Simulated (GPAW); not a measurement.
# Cr2CCl2 MXene monolayer: dipole along the normal against field, fitted and tested on a withheld row

System: Cr2CCl2 MXene monolayer, 2 Cl, 2 Cr and 1 C in the cell. Cell as run: a = 3.178, b = 3.178, c = 21.166 Å, angles 90.0, 90.0, 120.0°, 5 atoms. From the study “Screening of a field by Cr2CCl2 MXene monolayer”.

Method: GPAW, PAW setups; layer in a repeated cell with vacuum, relaxation of atoms and in-plane cell; induced dipole against applied field (GPAW 26.7.0). Settings shared by all rows: cutoff 500 eV. One magnetic start was tried; another order may lie lower. The layer's cell and atoms come from the relaxation; spin-orbit coupling and temperature are left out.

The table, with one value held back:

```tsv
field (V/Å)	dipole along the normal (e·Å)
-0.2	-0.0651
-0.1	-0.0325
-0.05	-0.0163
0	0.0000
0.05	0.0163
0.1	0.0325
0.2	0.0650
0.3	?
```

**Question.** What dipole along the normal should the row at field = 0.3 V/Å hold? Fit a suitable law to the other rows.

**Law.** In a weak field the induced dipole is proportional to the field, so the points should lie on a straight line whose intercept is the permanent dipole. In symbols, p = c0 + c1 F, with dipole along the normal in e·Å.

**Fit.** Least squares on 7 rows: the means are -3.9651e-18 for F and -1.4286e-5 for the value; the sums about the means are Sxx = 0.105 and Sxy = 0.03415. So c1 = Sxy/Sxx = 0.325238 and c0 = -1.4286e-5 − c1 × (-3.9651e-18) = -1.4286e-5.

```tsv
field (V/Å)	computed	fit	computed − fit
-0.2	-0.0651	-0.06506	-0.00004
-0.1	-0.0325	-0.03254	0.00004
-0.05	-0.0163	-0.01628	-0.00002
0	0.0000	-0.00001	0.00001
0.05	0.0163	0.01625	0.00005
0.1	0.0325	0.03251	-0.00001
0.2	0.0650	0.06503	-0.00003
```

The slope, 0.325 e Å²/V, is the response of the cell; times 14.40 eV Å it is a polarisability volume α of 4.68 Å³. Over the cell's area of 8.747 Å², 4πα/A = 6.73 Å, which in a slab model is d (1 − 1/ε).

**Prediction.** At field = 0.3 V/Å the law predicts 0.09756 e·Å. The computed value is 0.0976 e·Å, within one unit of its last digit of the prediction. The row lies beyond the fitted rows, so this is an extrapolation. The miss is of the size of the rounding of the printed values.

Wall times in the study that this comes from, which may hold more runs than are used here (GPAW, whole script, PBE, spin-polarised, Cr2CCl2, 5 atoms, k-mesh 12×12, cutoff 500 eV): 8 runs, 2.7 to 22 min each, on 1 thread of Arm Neoverse V1, shared host.

[Logs are printed without paths, hosts, clocks, repeated set-up lines and the standing remarks that a program may print on its own settings, such as how far it seeks lower states.]

[Hosts, paths, dates, database ids (printed as entryN), source tags and the programs' standing remarks are cut or masked in the printed files.]
